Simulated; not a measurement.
# Ru(0001) / 1 layer Re(0001) / Ru(0001): resistance against film thickness

Aim: what a thin film of another metal adds to the resistance, first Ru(0001) / 1 layer Re(0001) / Ru(0001).

Program: an electronic-structure code. Level of theory: plane-wave DFT, PBE, PAW files; ballistic transport by layer matching (Landauer), zero bias; PAW set soft_1. Results are calculated unless marked as measured.

**1. The starting structure**

The cell holds 10 atoms: 9 Ru and 1 Re. Cell: a = 2.706 Å, b = 2.706 Å, c = 21.589 Å, α = 90.0°, β = 90.0°, γ = 120.0°. It derives from Ru and Re. Regions: lead, 9 atoms (9 Ru); films, 1 atom (1 Re). The structure is stacked along c, and the current runs across the ab planes.

**2. With 1 layer**

The film is laid into the lead at the lead's in-plane lattice, and the cell closes on the lead's own image. The mesh across the current, 30×30, is finer than the density's, because channels open and close sharply across the zone. Energies from -1 to 1 eV in steps of 0.036 eV cover the slope of the Fermi function at 300 K, so the program can form a conductance.

input.yaml reads:

```yaml
crystal:
  lattice:
    - [2.7058, 0.0, 0.0]
    - [-1.3529, 2.3432915376, 0.0]
    - [0.0, 0.0, 21.5891915272]
  atoms:
    - { symbol: Ru, position: [0.3333333333, 0.6666666667, 0.0495838391] }
    - { symbol: Ru, position: [0.6666666667, 0.3333333333, 0.1487515174] }
    - { symbol: Ru, position: [0.3333333333, 0.6666666667, 0.2479191957] }
    - { symbol: Ru, position: [0.6666666667, 0.3333333333, 0.347086874] }
    - { symbol: Re, position: [0.3333333333, 0.6666666667, 0.4504161609] }
    - { symbol: Ru, position: [0.6666666667, 0.3333333333, 0.5537454477] }
    - { symbol: Ru, position: [0.3333333333, 0.6666666667, 0.652913126] }
    - { symbol: Ru, position: [0.6666666667, 0.3333333333, 0.7520808043] }
    - { symbol: Ru, position: [0.3333333333, 0.6666666667, 0.8512484826] }
    - { symbol: Ru, position: [0.6666666667, 0.3333333333, 0.9504161609] }
kpoints:
  mp_grid: { grid: [16, 16, 2] }
hamiltonian:
  xc: pbe
  pseudopotentials: { kind: paw, paw: { folder: soft_1 } }
scf:
  occupations: { method: fermi_dirac, width: 0.1 }
output:
  transmission: { leads: [[0, 2]], kmesh: [30, 30], e_range: [-1.0, 1.0], de: 0.036 }
  write_potential: true
  write_density: true
  volumetric_format: npy
  elf: true
```

Command:

```console
$ dft run input.yaml --threads 4 --pin off --max-ram 8192MiB --backend cpu --events-out ev --progress --plain --runs-dir out
```

Numbers of over 12 decimals in the logs are rounded to 6 here.

Output:

```text
Engine: dft, aarch64-unknown-linux-gnu
Pseudopotentials: kind: paw
Pseudopotential: Ru, paw, valence charge 16, recommended cutoff 420 eV (normal), soft_1/Ru.paw
Pseudopotential: Re, paw, valence charge 15, recommended cutoff 420 eV (normal), soft_1/Re.paw
Functional definition: PBE
  parameter kappa = 0.804
  parameter beta = 0.066725
  exchange = pbe_x(kappa = kappa, mu = beta*pi^2/3)
  correlation = pbe_c(beta = beta)
Crystal: 10 atoms, lattice volume = 136.886 Å³
Basis set: ecut = 420 eV, 2719 PW (Γ)
Bands: 96, of which v1, the nominal top of the filled ones, is band 80 counted from 1 (79 counted from 0)
Symmetry: 12 space group operations
Space group: P-6m2 (ITA 187), of the structure as read, at distance tolerance 5.2e-5 Å
k-points: 60 of 512 (time reversal used)
Non-local potential: Ru, projectors of the file, l = 0: 3, l = 1: 2, l = 2: 2, l = 3: 1
Non-local potential: Re, projectors of the file, l = 0: 3, l = 1: 2, l = 2: 2, l = 3: 1
PAW form: soft (Blöchl's): semilocal exchange-correlation on the pseudo side does not see the compensation charge
PAW one-centre angular grid: Ru, 590 points (default); XC on 64 Gauss nodes
PAW one-centre angular grid: Re, 590 points (default); XC on 64 Gauss nodes
Initial density: superposition of atomic densities (chi_scale 0.1, normalization cell, long waves of neutral atoms (reshape's long-wave potential 4.52 eV rms, cloud 2.97 Å wide))
Initial wavefunctions: pseudopotential atomic-orbital guess
Functional: x = pbe(κ = 0.804, μ = 0.219515), c = pbe(β = 0.066725)
SCF iter   1: F=—  HF=-63790.198880 eV  |F-HF|=—  |Δ(HF+E_count)|=         —  Δρ=1.65e-1  dr2=2.02e2  ethr=3.10e-3  ⟨swp⟩=5.1  Hψ=18457  notcnv=0  defer=12
preconditioner: auto → Kerker (q_TF=auto, 2.797 Å⁻¹)  [metal: Δε(μ)=0.018 eV  Ē_g=5.579 eV  σ=0.100 eV  W_gap=0.04  n_scr=48 (ndim 8)  ℏωp=28.2 eV  f_vac=0.000  D(μ)=7.57/eV (n_scr^D=86)]
SCF iter   2: F=—  HF=-63781.290377 eV  |F-HF|=—  |Δ(HF+E_count)|=    8.91e0  Δρ=8.17e-2  dr2=7.90e1  ethr=3.10e-3  ⟨swp⟩=2.1  Hψ=11015  notcnv=0  defer=30
SCF iter   3: F=—  HF=-63778.231032 eV  |F-HF|=—  |Δ(HF+E_count)|=    3.06e0  Δρ=1.72e-2  dr2=3.88e0  ethr=3.10e-3  ⟨swp⟩=2.2  Hψ=9858  notcnv=0  defer=31
SCF iter   4: F=—  HF=-63778.123172 eV  |F-HF|=—  |Δ(HF+E_count)|=   1.08e-1  Δρ=4.95e-3  dr2=3.97e-1  ethr=2.44e-3  ⟨swp⟩=2.0  Hψ=7255  notcnv=0  defer=34
SCF iter   5: F=—  HF=-63778.110661 eV  |F-HF|=—  |Δ(HF+E_count)|=   1.25e-2  Δρ=1.60e-3  dr2=5.04e-2  ethr=2.49e-4  ⟨swp⟩=1.1  Hψ=5785  notcnv=0  defer=34
SCF iter   6: F=—  HF=-63778.109794 eV  |F-HF|=—  |Δ(HF+E_count)|=   8.68e-4  Δρ=5.05e-4  dr2=2.13e-3  ethr=3.17e-5  ⟨swp⟩=1.0  Hψ=5726  notcnv=0  defer=34
SCF iter   7: F=—  HF=-63778.109695 eV  |F-HF|=—  |Δ(HF+E_count)|=   9.87e-5  Δρ=1.31e-4  dr2=3.22e-4  ethr=1.34e-6  ⟨swp⟩=1.1  Hψ=5745  notcnv=0  defer=34
SCF iter   8: F=—  HF=-63778.109686 eV  |F-HF|=—  |Δ(HF+E_count)|=   9.13e-6  Δρ=2.16e-5  dr2=2.94e-6  ethr=2.02e-7  ⟨swp⟩=1.0  Hψ=5726  notcnv=0  defer=34
SCF iter   9: F=—  HF=-63778.109690 eV  |F-HF|=—  |Δ(HF+E_count)|=   3.84e-6  Δρ=7.60e-6  dr2=1.31e-6  ethr=1.85e-9  ⟨swp⟩=2.1  Hψ=7848  notcnv=0  defer=34
SCF iter  10: F=-63778.109690 eV  HF=-63778.109690 eV  |F-HF|=2.30e-8  |Δ(HF+E_count)|=   1.50e-8  Δρ=1.90e-6  dr2=2.47e-8  ethr=6.29e-11  ⟨swp⟩=3.4  Hψ=12976  notcnv=0
the search or the solves at the SCF's close seem to have found levels that the self-consistency loop had missed (the run counts 1). By its estimate they hold under 1e-12 electrons; where the run keeps them, the occupations were computed again with them
SCF 1 converged in 10 iterations: F = -63778.109690 eV  dr2 = 2.47e-8
  greatest PAW one-centre occupation: 1.000 electrons in one spin orbital (limit 2), on the Re atom at site 4 (counted from 0), in its partial waves of l = 0
transmission: 368 of 3640 steps passed
transmission: 728 of 3640 steps passed
[...]
transmission: 3640 of 3640 steps passed
SCF converged after 10 iterations
Free energy (F): -63778.109690 eV
Harris-Foulkes:  -63778.109690 eV  (|F-HF|=2.30e-8)
Internal energy: -63777.839498 eV  (E = F + TS)
E sigma→0 (E₀):  -63777.974594 eV
Entropy (-TS):   -0.270192 eV (-27.019 meV/atom)
Fermi energy:    23.428879 eV
--- Per-component energies (eV) ---
  E_band       = -574.349366
  E_kinetic    = 4667.088303
  E_local      = -12424.921671  (includes V_loc(G=0)·N_el)
  E_nonlocal   = 3792.142347
  E_hartree    = 4172.117981
  E_xc         = -1888.244018
  E_vxc        = -2227.228660  (∫ρ·V_xc dr)
  E_paw        = -40218.015806  (= ΣΔE_a)
  E_vpaw       = -2725.666140  (= ΣTr[D̂ρ^β])
  E_aug_tail   = 0.005662  (compensation charges beyond the density's cutoff)
  E_ewald      = -21878.012296
  E_smearing   = -0.270192  (= −TS)
  E_closure    = 0.000000  (closes the sum)
  Σ components = -63778.109690   (vs F -63778.109690, Δ=0.00e0)
--- Band table (eV; the first three rows and the last of 60) ---
  k-point 0: bands = [... 76 lower, 21.8283, 22.1215, 22.1215, 22.6055, 22.6055, 22.8012, 22.8012, 23.1796, ... 12 higher]
  k-point 1: bands = [... 76 lower, 22.1337, 22.2029, 22.2029, 22.2914, 22.4024, 22.4024, 23.0921, 23.0921, ... 12 higher]
  k-point 2: bands = [... 76 lower, 21.9411, 21.9852, 22.0384, 22.5495, 22.5694, 22.6111, 22.7443, 22.8903, ... 12 higher]
  k-point 59: bands = [... 76 lower, 23.3253, 23.3730, 24.2458, 24.3315, 24.4843, 24.5858, 24.6198, 24.6766, ... 12 higher]
--- Transmission ---
  basis      : 55 plane waves across, 40 finite elements along
  points     : 91, standing for a mesh of 30 x 30
  filling    : by the input's occupations and mesh, since the crystals that have channels conduct as metals do. If one of these is a semiconductor, that mesh has misplaced its level
  energies   : 56 from -1.000000 to 0.980000 eV about the Fermi level, 0.036000 eV apart; the leads are filled to 0.000000 eV, and channels, transmission and decay are at 0.008000 eV
  crystal 0  : Ru2, at the sites [0, 2], period 4.2819 Å, over 19.27 Å; its Hamiltonian steps by up to 20.7 meV
    offset         : up to 0.0000 Å between an atom of the period and one for which it stands
    filled         : 1.6 meV over the level at which it is neutral
    channels       : 1.375556e0 a spin
    conductance    : 1.6931e15 S/m² at 300 K; may be off by some 0.0 % by where its bands' edges are placed, 3.7 % from the k-mesh, 0.0 % from the distance to neutral
    slowest decay  : 0.0751 /Å at (0.2667, 0.2000)
  junction   : crystal 0 to crystal 0, -0.70 to 16.61 Å
    transmission   : 1.048982e0 a spin
    conductance    : 1.2858e15 S/m² at 300 K (1.3034e15 on every other point, 1.2837e15 on every other energy)
    error estimate : 0.2 % from the energy spacing and 0.1 % from band edges of the leads and from resonances (wavevectors taken as independent; lower de), 3.9 % from the k-mesh, 5.7 % from the steps of its leads' Hamiltonians or their offsets (lay more layers), 0.0 % from the distance to neutral
    resistance     : 1.8712e-4 Ω µm² beyond half of each lead's own
```

Wall time 2.4 min (4 threads of Arm Neoverse V2, shared host); peak memory 0.95 GiB; 6.8 min of CPU time.

This step gave:

| Property | Result |
| --- | --- |
| free energy | -63778.1097 eV |
| energy at zero smearing | -63777.9746 eV |
| Fermi energy | 23.43 eV |
| cell area | 6.340 Å² |
| step of the lead's potential | 20.7 meV |
| ballistic conductance of the lead | 1.69e15 S/m² |
| estimated errors of the lead's conductance | 0, 3.7, 0 % (band edges, k-mesh, distance from neutral) |
| lead conductance per cell | 1.386 G₀ |
| conductance of the junction | 1.29e15 S/m² |
| junction conductance per cell | 1.052 G₀ |
| estimated errors of the junction's conductance | 0.2, 0.1, 3.9, 5.7, 0 % (energy step, band edges, k-mesh, leads' steps, distance from neutral) |
| area resistance that the stack adds (contact term taken off, spin by spin) | 0.1871 fΩ m² |

Per spin. The transmission, zone mean by energy, zero at the Fermi level:

```tsv
energy (eV)	transmission, zone mean
-1.000	1.09
-0.928	1.11
-0.856	1.13
-0.784	1.13
-0.712	1.11
-0.676	1.11
-0.604	1.17
-0.532	1.16
-0.496	1.17
-0.460	1.16
-0.388	1.15
-0.316	1.15
-0.244	1.15
-0.172	1.13
-0.100	1.08
-0.028	1.05
0.008	1.05
0.080	1.06
0.152	1.01
0.224	0.998
0.296	0.942
0.368	0.913
0.440	0.977
0.512	0.998
0.584	0.898
0.656	0.812
0.692	0.859
0.764	0.928
0.836	1.01
0.908	1.05
0.980	1.10
```

Per spin. Open channels, zone mean, lead against energy, zero at the Fermi level:

```tsv
energy (eV)	open channels, zone mean, lead
-1.000	1.46
-0.928	1.50
-0.856	1.48
-0.784	1.47
-0.712	1.46
-0.676	1.48
-0.604	1.50
-0.532	1.53
-0.460	1.52
-0.388	1.47
-0.316	1.48
-0.244	1.46
-0.172	1.40
-0.100	1.38
-0.028	1.36
0.008	1.38
0.080	1.47
0.152	1.36
0.224	1.27
0.296	1.26
0.368	1.30
0.440	1.41
0.512	1.52
0.584	1.48
0.656	1.34
0.692	1.50
0.764	1.52
0.836	1.81
0.908	1.80
0.980	1.80
```

Transmission over k1 and k2. At 0.0080 eV from the Fermi level.

Values, 12 rows by 16 columns, each cell a mean:
```
2.44 2.59 1.31 0.52 0.00 0.25 0.76 2.12 2.62 1.96 0.83 0.96 0.96 0.96 0.94 1.22
1.06 1.49 1.15 0.52 0.07 0.13 0.17 0.82 1.52 1.12 0.91 0.96 0.98 0.98 0.98 0.95
0.62 0.23 0.28 0.47 0.86 0.95 0.92 0.78 0.76 0.32 0.27 0.45 0.88 0.97 0.98 0.95
0.63 0.02 0.10 0.74 1.16 1.61 1.55 1.58 1.47 0.90 0.40 0.03 0.27 0.91 0.97 0.96
1.24 0.63 0.18 0.71 1.16 1.68 1.62 1.63 1.63 1.55 1.11 0.58 0.16 0.75 1.11 1.19
2.62 2.29 0.94 0.63 1.21 1.72 1.61 2.08 2.20 1.59 1.68 1.27 0.68 0.86 2.18 2.63
2.30 2.27 1.43 0.52 0.59 1.25 1.62 1.71 1.99 1.69 1.65 1.52 0.94 0.42 1.10 1.94
0.93 0.84 0.92 0.53 0.08 0.58 1.08 1.59 1.70 1.64 1.73 1.53 0.97 0.45 0.07 0.65
0.91 0.97 0.97 0.83 0.24 0.02 0.30 0.78 1.32 1.29 1.29 1.24 0.99 0.30 0.00 0.00
0.92 0.97 0.98 0.98 0.90 0.69 0.54 0.62 0.71 0.51 0.66 0.62 0.41 0.62 0.52 0.63
1.12 0.91 0.98 0.98 0.97 0.95 0.96 2.29 1.88 0.66 0.11 0.00 0.11 0.81 2.14 1.93
2.49 1.34 0.94 0.92 0.92 0.92 1.02 2.64 2.63 1.74 0.80 0.42 0.44 0.86 1.56 2.63
```
Columns: k1 (b1) from -0.5 to 0.467; rows upwards: k2 (b2) from -0.5 to 0.467.

Open channels over k1 and k2. At 0.0080 eV from the Fermi level.

Ten even steps from '0' (0.00) to '9' (3.00), each cell a mean:
```
999933300023389999333333333338
699963300001339999333333333333
344943300000034494333333333333
333334633333335443333333333333
311114455555555643111133333333
300003366666666663200002333333
310003366666666666431000333333
332003366666666666653200333333
443303366666667666666330333444
996634366666689886666643436999
999934566666679996666665635999
999983535666669999666666353889
666633313466666686666666331336
333333300336666666666666330033
333333300023566666666666330002
333333310001346666666666330000
333333332000034666666666330000
333333333333335543333333653333
333333333333337343111111433733
433333333333399993300000338999
963333333333399996331000333999
998333333333399999333222333599
```
Columns: k1 (b1) from -0.5 to 0.467; rows upwards: k2 (b2) from -0.5 to 0.467.

Electrostatic potential energy in the ca plane at fractional y = 0.667, with atoms of Ru and Re within 0.2 Å of it. With pseudopotentials it is smooth inside the atoms' cores, unlike the true potential.

Values in eV, 5 rows by 16 columns, each cell a mean:
```
 20  22  -2  15  21  22   6   6  22  19  19  -4  21  20  22  -1
  2  19   8  18   7  14  13  13  14   3  20   6  20   3  18   8
-53   3  21  20 -40 -19  22  22 -11 -38  18  21  13 -53   1  21
-62  -1  23  20 -49 -25  23  23 -16 -45  17  23  11 -62  -4  23
-15  15  15  20  -7   5  17  18   7 -11  20  14  19 -14  14  15
```
Columns run along c (16.0 Å, from fractional 0.03 to 0.77 of the cell; values clipped at the 3rd and 97th percentile), rows up along a (2.7 Å). Atoms in or near the plane, at fractional coordinates: Ru at (0.05, 0.33), Ru at (0.25, 0.33), Re at (0.45, 0.33), Ru at (0.65, 0.33).

ELF in the ca plane at fractional y = 0.667, with atoms of Ru and Re within 0.2 Å of it. It is the smooth field of the valence electrons, not physical close to the nuclei.

Ten even steps from '0' (0.23) to '9' (0.70), each cell a mean:
```
00010024200000010033102211121024200100010034
00010024200100010034101212121024300100010034
23201012101023100012111023201012100023100012
67630100010367621100020389711100010367621100
76750110110576740110120797950210110576740110
76750111110576730211120796950211110576740111
67630100010377620100020489821200010367620100
23201001001023201011011034201001000023201011
```
Columns run along c (16.0 Å, from fractional 0.03 to 0.77 of the cell), rows up along a (2.7 Å). Atoms in or near the plane, at fractional coordinates: Ru at (0.05, 0.33), Ru at (0.25, 0.33), Re at (0.45, 0.33), Ru at (0.65, 0.33).

Valence density in the ca plane at fractional y = 0.667, with atoms of Ru and Re within 0.2 Å of it. It is the smooth field of the valence electrons, not physical close to the nuclei.

Ten even steps from '0' (0 e/Å³) to '9' (11 e/Å³), each cell a mean:
```
00000001000000000011000000000001000000000011
00000001000000000011000000000001000000000011
01000000000001000000000001000000000001000000
34310000000134200000000134200000000135300000
69720000000279610000000256510000000279610000
69720000000279610000000256510000000279610000
35410000000145300000000134300000000145300000
01000000000011000000000001000000000001000000
```
Columns run along c (16.0 Å, from fractional 0.03 to 0.77 of the cell), rows up along a (2.7 Å). Atoms in or near the plane, at fractional coordinates: Ru at (0.05, 0.33), Ru at (0.25, 0.33), Re at (0.45, 0.33), Ru at (0.65, 0.33).

The lead's potential steps by 21 meV from period to period, small in itself. The program estimates the junction's conductance to 3.9 % from the k-mesh, 0 % from the leads' distance from neutral and 5.7 % from their steps.

By hand: 1/G − 1/G_lead = 1/1.286 − 1/1.693 = 0.187 fΩ m² with G in 10¹⁵ S/m².

**3. With 3 layers, k-mesh 16×16×1, film layers 3**

The stack now holds 3 film layers; the k-mesh follows the cell, and the energies span -0.27 to 0.27 eV.

System of this step: Ru(0001) / 3 layers Re(0001) / Ru(0001). The cell holds 12 atoms: 9 Ru and 3 Re. Cell: a = 2.706 Å, b = 2.706 Å, c = 26.230 Å, α = 90.0°, β = 90.0°, γ = 120.0°. It derives from Ru and Re. Regions: lead, 9 atoms (9 Ru); films, 3 atoms (3 Re). The structure is stacked along c, and the current runs across the ab planes.

input.yaml reads:

```yaml
crystal:
  lattice:
    - [2.7058, 0.0, 0.0]
    - [-1.3529, 2.3432915376, 0.0]
    - [0.0, 0.0, 26.2304745816]
  atoms:
    - { symbol: Ru, position: [0.3333333333, 0.6666666667, 0.0408103558] }
    - { symbol: Ru, position: [0.6666666667, 0.3333333333, 0.1224310673] }
    - { symbol: Ru, position: [0.3333333333, 0.6666666667, 0.2040517789] }
    - { symbol: Ru, position: [0.6666666667, 0.3333333333, 0.2856724905] }
    - { symbol: Re, position: [0.3333333333, 0.6666666667, 0.3707184456] }
    - { symbol: Re, position: [0.6666666667, 0.3333333333, 0.4591896442] }
    - { symbol: Re, position: [0.3333333333, 0.6666666667, 0.5476608429] }
    - { symbol: Ru, position: [0.6666666667, 0.3333333333, 0.632706798] }
    - { symbol: Ru, position: [0.3333333333, 0.6666666667, 0.7143275095] }
    - { symbol: Ru, position: [0.6666666667, 0.3333333333, 0.7959482211] }
    - { symbol: Ru, position: [0.3333333333, 0.6666666667, 0.8775689327] }
    - { symbol: Ru, position: [0.6666666667, 0.3333333333, 0.9591896442] }
kpoints:
  mp_grid: { grid: [16, 16, 1] }
hamiltonian:
  xc: pbe
  pseudopotentials: { kind: paw, paw: { folder: soft_1 } }
scf:
  occupations: { method: fermi_dirac, width: 0.1 }
output:
  transmission:
    leads: [[0, 2]]
    kmesh: [30, 30]
    e_range: [-0.27, 0.27]
    de: 0.036
  write_potential: true
  write_density: true
  volumetric_format: npy
```

Output:

```text
[...]
Crystal: 12 atoms, lattice volume = 166.314 Å³
Basis set: ecut = 420 eV, 3309 PW (Γ)
Bands: 114, of which v1, the nominal top of the filled ones, is band 95 counted from 1 (94 counted from 0)
Symmetry: 12 space group operations
[...]
k-points: 30 of 256 (time reversal used)
[...]
--- Transmission ---
  basis      : 55 plane waves across, 48 finite elements along
  points     : 91, standing for a mesh of 30 x 30
[...]
filled         : 9.7 meV over the level at which it is neutral
    channels       : 1.402222e0 a spin
[...]
slowest decay  : 0.0823 /Å at (0.2667, 0.2000)
  junction   : crystal 0 to crystal 0, -0.70 to 21.25 Å
    transmission   : 8.506351e-1 a spin
[...]
resistance     : 3.5390e-4 Ω µm² beyond half of each lead's own
[key lines of the parts left out:]
SCF converged after 10 iterations
Free energy (F): -85516.586804 eV
Fermi energy:    23.570126 eV
```

Wall time 78 s (4 threads); peak memory 0.98 GiB; 3.5 min of CPU time.

Numbers from this step:

```
free energy                                                                : -85516.5868 eV
energy at zero smearing                                                    : -85516.4165 eV
Fermi energy                                                               : 23.57 eV
step of the lead's potential                                               : 15 meV
ballistic conductance of the lead                                          : 1.70e15 S/m²
estimated errors of the lead's conductance                                 : 0, 3.6, 0.3 % (band edges, k-mesh, distance from neutral)
lead conductance per cell                                                  : 1.389 G₀
conductance of the junction                                                : 1.06e15 S/m²
junction conductance per cell                                              : 0.8677 G₀
estimated errors of the junction's conductance                             : 0.2, 0.8, 4.9, 7.6, 0.4 % (energy step, band edges, k-mesh, leads' steps, distance from neutral)
area resistance that the stack adds (contact term taken off, spin by spin) : 0.3539 fΩ m²
```

Per spin. The transmission, zone mean by energy, zero at the Fermi level:

```tsv
energy (eV)	transmission, zone mean
-0.270	1.01
-0.234	0.968
-0.198	0.951
-0.162	0.912
-0.126	0.905
-0.090	0.897
-0.054	0.896
-0.018	0.875
0.018	0.851
0.054	0.845
0.090	0.838
0.126	0.800
0.162	0.785
0.198	0.796
0.234	0.769
0.270	0.757
```

The conductance of the junction is 1.1e15 S/m², 18 % under the 1.3e15 S/m² of the last finished run.

(Part 1 of 2 ends here.)

[Logs are printed without paths, hosts, clocks, repeated set-up lines and the standing remarks that a program may print on its own settings, such as how far it seeks lower states.]

[Hosts, paths, dates, database ids (printed as entryN), source tags and the programs' standing remarks are cut or masked in the printed files.]
